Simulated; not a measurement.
# Sc on Au(100): change of the work function

How does Sc on the hollow site change the work function of Au(100) as the layer fills?

Method: plane-wave DFT, PBE, built-in PAW.

### 1. The starting structure

The cell holds 4 atoms: 4 Au. Its edges and angles: a = 2.885 Å, b = 2.885 Å, c = 24.120 Å, α = 90.0°, β = 90.0°, γ = 90.0°. Vacuum lies along c.

### 2. The clean slab

The bare slab comes first, as the zero from which every change is counted. The two lowest layers are held at bulk places and the upper ones relax. The dipole correction removes the false field that a one-sided slab makes across the periodic vacuum, so each face gets a flat vacuum level of its own.

Input file input.yaml:

```yaml
crystal:
  lattice:
    - [2.8849956672, 0.0, 0.0]
    - [0.0, 2.8849956672, 0.0]
    - [0.0, 0.0, 24.12]
  atoms:
    - { symbol: Au, position: [0.5, 0.5, 0.3731343284] }
    - { symbol: Au, position: [0.0, 0.0, 0.4577114428] }
    - { symbol: Au, position: [0.5, 0.5, 0.5422885572] }
    - { symbol: Au, position: [0.0, 0.0, 0.6268656716] }
kpoints:
  mp_grid: { grid: [10, 10, 1] }
hamiltonian:
  xc: pbe
scf:
  occupations: { method: fermi_dirac, width: 0.1 }
  convergence: { dr2_threshold: 1.0e-08 }
efield:
  axis: 3
  dipole_correction: true
  ramp_position: 0.97
  ramp_width: 0.06
relax:
  f_tol: 0.02
  max_steps: 60
  constraints: [{ sites: [0, 1] }]
output:
  write_potential: true
  write_density: true
  volumetric_format: npy
```

On the command line:

```
> dft run input.yaml --threads 4 --pin off --max-ram 12288MiB --backend cpu --events-out ev --progress --plain --runs-dir out
```

Numbers of over 12 decimals in the logs are rounded to 6 here.

Output:

```text
Engine: dft, aarch64-unknown-linux-gnu
Pseudopotentials: kind: paw
Pseudopotential: Au, paw, valence charge 19, recommended cutoff 420 eV (normal), Au.paw
Functional definition: PBE
  parameter kappa = 0.804
  parameter beta = 0.066725
  exchange = pbe_x(kappa = kappa, mu = beta*pi^2/3)
  correlation = pbe_c(beta = beta)
Crystal: 4 atoms, lattice volume = 200.756 Å³
Basis set: ecut = 420 eV, 3901 PW (Γ), exchange–correlation on 40×40×324 points (8 copies of the dense FFT grid, shifted against one another)
Bands: 46, of which v1, the nominal top of the filled ones, is band 38 counted from 1 (37 counted from 0)
Symmetry: 8 space group operations
k-points: 21 of 100
Non-local potential: Au, projectors of the file, l = 0: 3, l = 1: 2, l = 2: 2, l = 3: 1
PAW form: soft (Blöchl's): semilocal exchange-correlation on the pseudo side does not see the compensation charge
PAW one-centre angular grid: Au, 590 points (default); XC on 64 Gauss nodes
Initial density: superposition of atomic densities (neutral atoms: chi_scale 0, normalization atom), corrected by the library's trained network
Initial wavefunctions: pseudopotential atomic-orbital guess
Functional: x = pbe(κ = 0.804, μ = 0.219515), c = pbe(β = 0.066725)
SCF iter   1: F=—  HF=-52596.391833 eV  |F-HF|=—  |Δ(HF+E_count)|=         —  Δρ=3.01e-3  dr2=2.11e-1  ethr=1.77e-3  p=0.000 e·Å  D=2.95e-13 V/Å  ΔV_dip=-0.00 eV  dr2_dipole=3.71e-8  V_vac-E_F(+/−)=4.70/4.70 eV  ⟨swp⟩=8.4  Hψ=4287  notcnv=0  defer=5
efield: sawtooth ramp at fractional position 0.9700 (set: `efield.ramp_position`, or a place that a band, a saddle search or an elastic batch's reference lends), width 0.0600; the density the first Hamiltonian is built on has a dipole p = 0.000 e·Å; the dipole correction subtracts the counter field D = 2.95e-13 V/Å, which shifts the + side's vacuum level by -0.00 eV against the − side's; the planar-averaged density in the ramp window peaks in size at 5.1e-6 e/Å³
preconditioner: auto → LDOS  [metal: Δε(μ)=0.207 eV  Ē_g=8.805 eV  σ=0.100 eV  W_gap=0.47  n_scr=44 (ndim 8)  ℏωp=17.4 eV  f_vac=0.605  D(μ)=1.37/eV (n_scr^D=8)  β→1.0]
SCF iter   2: F=—  HF=-52596.386546 eV  |F-HF|=—  |Δ(HF+E_count)|=   5.29e-3  Δρ=2.09e-3  dr2=3.57e-2  ethr=2.78e-4  p=-0.000 e·Å  D=-1.45e-5 V/Å  ΔV_dip=0.00 eV  dr2_dipole=5.88e-8  V_vac-E_F(+/−)=5.09/5.09 eV  ⟨swp⟩=2.2  Hψ=1577  notcnv=0  defer=32
SCF iter   3: F=—  HF=-52596.382408 eV  |F-HF|=—  |Δ(HF+E_count)|=   4.14e-3  Δρ=5.81e-4  dr2=1.22e-3  ethr=4.69e-5  p=-0.000 e·Å  D=-6.77e-6 V/Å  ΔV_dip=0.00 eV  dr2_dipole=5.94e-9  V_vac-E_F(+/−)=5.01/5.01 eV  ⟨swp⟩=2.0  Hψ=1391  notcnv=0  defer=32
SCF iter   4: F=—  HF=-52596.382339 eV  |F-HF|=—  |Δ(HF+E_count)|=   6.92e-5  Δρ=1.90e-4  dr2=1.25e-4  ethr=1.61e-6  p=-0.000 e·Å  D=-3.69e-6 V/Å  ΔV_dip=0.00 eV  dr2_dipole=1.11e-9  V_vac-E_F(+/−)=5.03/5.03 eV  ⟨swp⟩=3.0  Hψ=1942  notcnv=0  defer=32
SCF iter   5: F=—  HF=-52596.382329 eV  |F-HF|=—  |Δ(HF+E_count)|=   9.88e-6  Δρ=4.07e-5  dr2=4.53e-6  ethr=1.65e-7  p=-0.000 e·Å  D=-1.01e-6 V/Å  ΔV_dip=0.00 eV  dr2_dipole=3.23e-10  V_vac-E_F(+/−)=5.03/5.03 eV  ⟨swp⟩=2.1  Hψ=1444  notcnv=0  defer=32
SCF iter   6: F=—  HF=-52596.382319 eV  |F-HF|=—  |Δ(HF+E_count)|=   1.03e-5  Δρ=1.72e-5  dr2=8.50e-7  ethr=5.96e-9  p=-0.000 e·Å  D=-2.74e-7 V/Å  ΔV_dip=0.00 eV  dr2_dipole=7.27e-11  V_vac-E_F(+/−)=5.04/5.04 eV  ⟨swp⟩=3.2  Hψ=1970  notcnv=0  defer=30
SCF iter   7: F=—  HF=-52596.382319 eV  |F-HF|=—  |Δ(HF+E_count)|=   1.41e-7  Δρ=4.93e-6  dr2=3.68e-8  ethr=1.12e-9  p=-0.000 e·Å  D=-7.11e-9 V/Å  ΔV_dip=0.00 eV  dr2_dipole=9.13e-12  V_vac-E_F(+/−)=5.04/5.04 eV  ⟨swp⟩=2.0  Hψ=1396  notcnv=0  defer=30
SCF iter   8: F=-52596.382319 eV  HF=-52596.382319 eV  |F-HF|=1.82e-8  |Δ(HF+E_count)|=   6.31e-8  Δρ=1.29e-6  dr2=4.11e-9  ethr=1.32e-11  p=0.000 e·Å  D=6.15e-8 V/Å  ΔV_dip=-0.00 eV  dr2_dipole=1.74e-13  V_vac-E_F(+/−)=5.04/5.04 eV  ⟨swp⟩=10.1  Hψ=6765  notcnv=0
SCF 1 converged in 8 iterations: F = -52596.382319 eV  dr2 = 4.11e-9
  greatest PAW one-centre occupation: 1.000 electrons in one spin orbital (limit 2), on the Au atom at site 2 (counted from 0), in its partial waves of l = 0
relax step   1: F+E_penalty+E_count = -52596.38231929 eV  Δ(F+E_penalty+E_count) = +0.000e0 eV  max|allowed force component| = 3.398e-1 eV/Å  Δτ_max = 0.0000 Å  (8 SCF iters, accepted)
Initial density: handed on by an earlier stage of this run
Initial wavefunctions: those handed on with the density
iter 1 solved again at ethr=8.47e-5 eV; its pass at ethr=3.10e-3 eV (dr2=6.44e-2 eV) is discarded
SCF iter   1: F=—  HF=-52596.435965 eV  |F-HF|=—  |Δ(HF+E_count)|=         —  Δρ=5.45e-3  dr2=6.17e-2  ethr=8.47e-5  p=0.000 e·Å  D=2.48e-6 V/Å  ΔV_dip=-0.00 eV  dr2_dipole=3.62e-4  V_vac-E_F(+/−)=5.06/5.06 eV  ⟨swp⟩=1.9  Hψ=4163  notcnv=0  defer=29
efield: sawtooth ramp at fractional position 0.9700 (set: `efield.ramp_position`, or a place that a band, a saddle search or an elastic batch's reference lends), width 0.0600; the density the first Hamiltonian is built on has a dipole p = 0.000 e·Å; the dipole correction subtracts the counter field D = 2.48e-6 V/Å, which shifts the + side's vacuum level by -0.00 eV against the − side's; the planar-averaged density in the ramp window peaks in size at 7.0e-6 e/Å³
preconditioner: auto → LDOS  [metal: Δε(μ)=0.121 eV  Ē_g=8.793 eV  σ=0.100 eV  W_gap=0.29  n_scr=44 (ndim 8)  ℏωp=17.4 eV  f_vac=0.598  D(μ)=1.50/eV (n_scr^D=8)  β→1.0]
SCF iter   2: F=—  HF=-52596.437868 eV  |F-HF|=—  |Δ(HF+E_count)|=   1.90e-3  Δρ=3.97e-3  dr2=8.39e-2  ethr=8.12e-5  p=0.005 e·Å  D=4.64e-3 V/Å  ΔV_dip=-0.11 eV  dr2_dipole=1.00e-2  V_vac-E_F(+/−)=4.93/5.04 eV  ⟨swp⟩=2.1  Hψ=1696  notcnv=0  defer=29
SCF iter   3: F=—  HF=-52596.420283 eV  |F-HF|=—  |Δ(HF+E_count)|=   1.76e-2  Δρ=7.29e-4  dr2=2.04e-3  ethr=8.12e-5  p=-0.001 e·Å  D=-8.39e-4 V/Å  ΔV_dip=0.02 eV  dr2_dipole=3.80e-4  V_vac-E_F(+/−)=5.07/5.05 eV  ⟨swp⟩=2.0  Hψ=1587  notcnv=0  defer=29
SCF iter   4: F=—  HF=-52596.420175 eV  |F-HF|=—  |Δ(HF+E_count)|=   1.08e-4  Δρ=3.54e-4  dr2=5.55e-4  ethr=2.68e-6  p=-0.001 e·Å  D=-9.16e-4 V/Å  ΔV_dip=0.02 eV  dr2_dipole=7.86e-5  V_vac-E_F(+/−)=5.07/5.05 eV  ⟨swp⟩=2.4  Hψ=1633  notcnv=0  defer=29
SCF iter   5: F=—  HF=-52596.420064 eV  |F-HF|=—  |Δ(HF+E_count)|=   1.11e-4  Δρ=5.56e-5  dr2=1.68e-5  ethr=7.30e-7  p=-0.002 e·Å  D=-1.71e-3 V/Å  ΔV_dip=0.04 eV  dr2_dipole=2.58e-6  V_vac-E_F(+/−)=5.09/5.05 eV  ⟨swp⟩=2.0  Hψ=1445  notcnv=0  defer=29
SCF iter   6: F=—  HF=-52596.420032 eV  |F-HF|=—  |Δ(HF+E_count)|=   3.12e-5  Δρ=2.10e-5  dr2=1.29e-6  ethr=2.22e-8  p=-0.002 e·Å  D=-1.76e-3 V/Å  ΔV_dip=0.04 eV  dr2_dipole=3.39e-7  V_vac-E_F(+/−)=5.09/5.05 eV  ⟨swp⟩=3.1  Hψ=1714  notcnv=0  defer=29
SCF iter   7: F=—  HF=-52596.420033 eV  |F-HF|=—  |Δ(HF+E_count)|=   1.18e-6  Δρ=4.88e-6  dr2=3.69e-8  ethr=1.70e-9  p=-0.002 e·Å  D=-1.81e-3 V/Å  ΔV_dip=0.04 eV  dr2_dipole=2.46e-9  V_vac-E_F(+/−)=5.09/5.05 eV  ⟨swp⟩=2.0  Hψ=1400  notcnv=0  defer=32
SCF iter   8: F=-52596.420034 eV  HF=-52596.420034 eV  |F-HF|=9.87e-9  |Δ(HF+E_count)|=   8.70e-8  Δρ=1.41e-6  dr2=3.66e-9  ethr=1.32e-11  p=-0.002 e·Å  D=-1.82e-3 V/Å  ΔV_dip=0.04 eV  dr2_dipole=6.98e-11  V_vac-E_F(+/−)=5.09/5.05 eV  ⟨swp⟩=10.4  Hψ=6848  notcnv=0
SCF 2 converged in 8 iterations: F = -52596.420034 eV  dr2 = 3.66e-9
relax step   2: F+E_penalty+E_count = -52596.42003359 eV  Δ(F+E_penalty+E_count) = -3.771e-2 eV  max|allowed force component| = 3.102e-2 eV/Å  Δτ_max = 0.1954 Å  (8 SCF iters, accepted)
SCF iter   1: F=—  HF=-52596.420140 eV  |F-HF|=—  |Δ(HF+E_count)|=         —  Δρ=1.43e-4  dr2=6.86e-5  ethr=5.75e-7  p=-0.002 e·Å  D=-1.82e-3 V/Å  ΔV_dip=0.04 eV  dr2_dipole=9.22e-6  V_vac-E_F(+/−)=5.09/5.05 eV  ⟨swp⟩=3.0  Hψ=2210  notcnv=0  defer=30
efield: sawtooth ramp at fractional position 0.9700 (set: `efield.ramp_position`, or a place that a band, a saddle search or an elastic batch's reference lends), width 0.0600; the density the first Hamiltonian is built on has a dipole p = -0.002 e·Å; the dipole correction subtracts the counter field D = -1.82e-3 V/Å, which shifts the + side's vacuum level by +0.04 eV against the − side's; the planar-averaged density in the ramp window peaks in size at 6.2e-6 e/Å³
preconditioner: auto → LDOS  [metal: Δε(μ)=0.120 eV  Ē_g=8.793 eV  σ=0.100 eV  W_gap=0.29  n_scr=44 (ndim 8)  ℏωp=17.4 eV  f_vac=0.598  D(μ)=1.50/eV (n_scr^D=8)  β→1.0]
SCF iter   2: F=—  HF=-52596.420123 eV  |F-HF|=—  |Δ(HF+E_count)|=   1.72e-5  Δρ=9.97e-5  dr2=4.65e-5  ethr=9.03e-8  p=-0.002 e·Å  D=-1.98e-3 V/Å  ΔV_dip=0.05 eV  dr2_dipole=4.55e-6  V_vac-E_F(+/−)=5.09/5.05 eV  ⟨swp⟩=2.1  Hψ=1776  notcnv=0  defer=30
SCF iter   3: F=—  HF=-52596.420117 eV  |F-HF|=—  |Δ(HF+E_count)|=   6.23e-6  Δρ=2.15e-5  dr2=9.19e-7  ethr=6.12e-8  p=-0.002 e·Å  D=-1.88e-3 V/Å  ΔV_dip=0.05 eV  dr2_dipole=2.64e-9  V_vac-E_F(+/−)=5.09/5.05 eV  ⟨swp⟩=2.0  Hψ=1396  notcnv=0  defer=30
SCF iter   4: F=—  HF=-52596.420109 eV  |F-HF|=—  |Δ(HF+E_count)|=   7.56e-6  Δρ=5.58e-6  dr2=6.64e-8  ethr=1.21e-9  p=-0.002 e·Å  D=-1.89e-3 V/Å  ΔV_dip=0.05 eV  dr2_dipole=4.02e-10  V_vac-E_F(+/−)=5.09/5.05 eV  ⟨swp⟩=3.0  Hψ=1851  notcnv=0  defer=30
SCF iter   5: F=-52596.420109 eV  HF=-52596.420109 eV  |F-HF|=7.28e-12  |Δ(HF+E_count)|=   1.31e-8  Δρ=1.37e-6  dr2=6.29e-9  ethr=1.32e-11  p=-0.002 e·Å  D=-1.88e-3 V/Å  ΔV_dip=0.05 eV  dr2_dipole=5.85e-10  V_vac-E_F(+/−)=5.09/5.05 eV  ⟨swp⟩=10.0  Hψ=6687  notcnv=0
SCF 3 converged in 5 iterations: F = -52596.420109 eV  dr2 = 6.29e-9
relax step   3: F+E_penalty+E_count = -52596.42010929 eV  Δ(F+E_penalty+E_count) = -7.570e-5 eV  max|allowed force component| = 4.180e-3 eV/Å  Δτ_max = 0.0054 Å  (5 SCF iters, accepted)
NSCF: frozen V_eff on 21 k-points
the band table was solved once a step of the walk had ended and its energy, with any forces and stress, was formed, with the checks that follow a solve (5338 applications of the Hamiltonian). They found nothing against the state; the energy, forces and stress were not computed again (output.eigenvalues in the input reference)
WARN: The output density's exchange-correlation potential varies sharply where the density is thin. Do not read a vacuum level from v_tot or v_xc, or from such a field of the output density. On a cell that repeats whose density bears no net charge and no dipole along the vacuum's axis use v_es (v_loc + v_h of the components); under efield.dipole_correction with no amplitude use v_es + v_field, which holds any externa [...]
SCF converged after 5 iterations
Free energy (F): -52596.420109 eV
Harris-Foulkes:  -52596.420109 eV  (|F-HF|=7.28e-12)
Internal energy: -52596.372692 eV  (E = F + TS)
E sigma→0 (E₀):  -52596.396400 eV
Entropy (-TS):   -0.047418 eV (-11.854 meV/atom)
Fermi energy:    3.627991 eV
Dipole field:    D = -0.001852 V/Å  (p = -0.002054 e·Å, saw-weighted, corrected)
Work function:   Φ+ = 5.0905 eV   Φ− = 5.0459 eV
Levels:          The Fermi level and band energies are counted from a zero that moves with the ramp; work functions are not
--- Per-component energies (eV) ---
  E_band       = -2092.574933
  E_kinetic    = 2416.931505
  E_local      = -116227.909953  (includes V_loc(G=0)·N_el)
  E_nonlocal   = 297.917602
  E_hartree    = 56982.722230
  E_xc         = -909.295827
  E_vxc        = -1097.002378  (∫ρ·V_xc dr)
  E_paw        = -38827.751313  (= ΣΔE_a)
  E_vpaw       = -1447.957865  (= ΣTr[D̂ρ^β])
  E_aug_tail   = 0.005771  (compensation charges beyond the density's cutoff)
  E_efield     = 0.000002  (sawtooth field / dipole correction)
  E_vefield    = 0.010616  (∫n·V_field dr)
  E_ewald      = 43671.007291
  E_smearing   = -0.047418  (= −TS)
  E_closure    = -0.000000  (closes the sum)
  Σ components = -52596.420109   (vs F -52596.420109, Δ=0.00e0)
--- Forces (eV/Å), atoms counted from 1 ---
  atom   1  Au    -0.00000000     0.00000000    -0.33440998
  atom   2  Au     0.00000000     0.00000000     0.33592109
  atom   3  Au    -0.00000000    -0.00000000    -0.00418005
  atom   4  Au     0.00000000     0.00000000     0.00270843
  max |Σ_I F_I| component: 3.95e-5 eV/Å
--- Band table (eV; the first three rows and the last of 21) ---
  k-point 0: bands = [... 34 lower, 1.2703, 1.6682, 1.7591, 1.8259, 1.8259, 3.0709, 4.8215, 8.4417, ... 4 higher]
  k-point 1: bands = [... 34 lower, 1.4471, 1.5201, 1.6488, 1.6665, 1.8696, 3.4763, 5.3920, 8.5893, ... 4 higher]
  k-point 2: bands = [... 34 lower, 1.2997, 1.3405, 1.6430, 1.8266, 2.0000, 4.3013, 6.6246, 8.9317, ... 4 higher]
  k-point 20: bands = [... 34 lower, 2.4603, 2.5465, 5.9560, 5.9560, 8.1511, 8.1511, 8.8238, 8.8336, ... 4 higher]
--- Relaxed structure (3 steps of the walk, 3 accepted, 0 SCFs on fresh bases) ---
  F+E_penalty+E_count = -52596.42010929 eV   max|allowed force component| = 4.180e-3 eV/Å
  atoms:
    - { symbol: Au, position: [0.5, 0.5, 0.373134] }
    - { symbol: Au, position: [0.0, 0.0, 0.457711] }
    - { symbol: Au, position: [0.5, 0.5, 0.546806] }
    - { symbol: Au, position: [1.2975456701632398e-17, 0, 0.634854] }
```

Wall time 14 s (4 threads of Arm Neoverse V1, shared host); peak memory 0.6 GiB; 53 s of CPU time.

The steps of the relaxation:

| step | energy less that of the first step (eV) | largest force component (eV/Å) |
| --- | --- | --- |
| 1 | 0.0000 | 0.3398 |
| 2 | -0.0377 | 0.0310 |
| 3 | -0.0378 | 0.0042 |

Forces are held to the 8 operations that the run works with; a distortion that breaks them can't arise in this run.

The atoms that moved most (Å):

| atom | dx | dy | dz | length |
| --- | --- | --- | --- | --- |
| Au4 | 0.000 | 0.000 | 0.193 | 0.193 |
| Au3 | 0.000 | 0.000 | 0.109 | 0.109 |

This step gave:

| Quantity | Value |
| --- | --- |
| energy at zero smearing | -52596.3964 eV |
| work function, upper face | 5.091 eV |
| work function, lower face | 5.046 eV |
| dipole along the normal | -0.002054 e·Å |
| step between the vacuum levels | 0.04467 eV |

Running mean over 2.04 Å of the planar mean; the ramp of the sawtooth is left out. Electron's electrostatic potential energy less the Fermi level against z:

z (Å), electron's electrostatic potential energy less the Fermi level (eV) and a bar from the least value:
```
      3.0       5.05 ##############################
      3.5       5.05 ##############################
      4.0       5.05 ##############################
      4.5       5.04 ##############################
      5.0       5.04 ##############################
      5.5       5.04 ##############################
      6.0       5.00 ##############################
      6.5       4.88 ##############################
      7.0       4.39 ############################
      7.5       2.23 ########################
      8.0      -2.01 ##############
      8.5      -6.14 #####
      9.0      -8.01 #
      9.5      -8.43 
     10.0      -8.56 
     10.5      -8.64 
     11.0      -8.60 
     11.5      -8.15 #
     12.0      -7.75 ##
     12.5      -7.88 ##
     13.0      -8.38 #
     13.5      -8.29 #
     14.0      -7.86 ##
     14.5      -7.76 ##
     15.0      -7.95 ##
     15.5      -7.48 ###
     16.0      -4.69 #########
     16.5      -0.24 ##################
     17.0       3.41 ##########################
     17.5       4.70 #############################
     18.0       5.00 ##############################
     18.5       5.07 ##############################
     19.0       5.08 ##############################
     19.5       5.09 ##############################
     20.0       5.09 ##############################
     20.5       5.09 ##############################
     21.0       5.09 ##############################
```

The relaxation took 3 steps and lowered the energy by 0.038 eV; the largest force on the free atoms ends at 0.0042 eV/Å.

The work function of the upper face is 5.09 eV.

(Part 1 of 5 ends here.)

[Logs are printed without paths, hosts, clocks, repeated set-up lines and the standing remarks that a program may print on its own settings, such as how far it seeks lower states.]

[Hosts, paths, dates, database ids (printed as entryN), source tags and the programs' standing remarks are cut or masked in the printed files.]

[Maps of the electrostatic potential energy from the program leave out the sawtooth potential of an applied field or a dipole correction, so their vacuum need not be flat; planar profiles and work functions include it.]
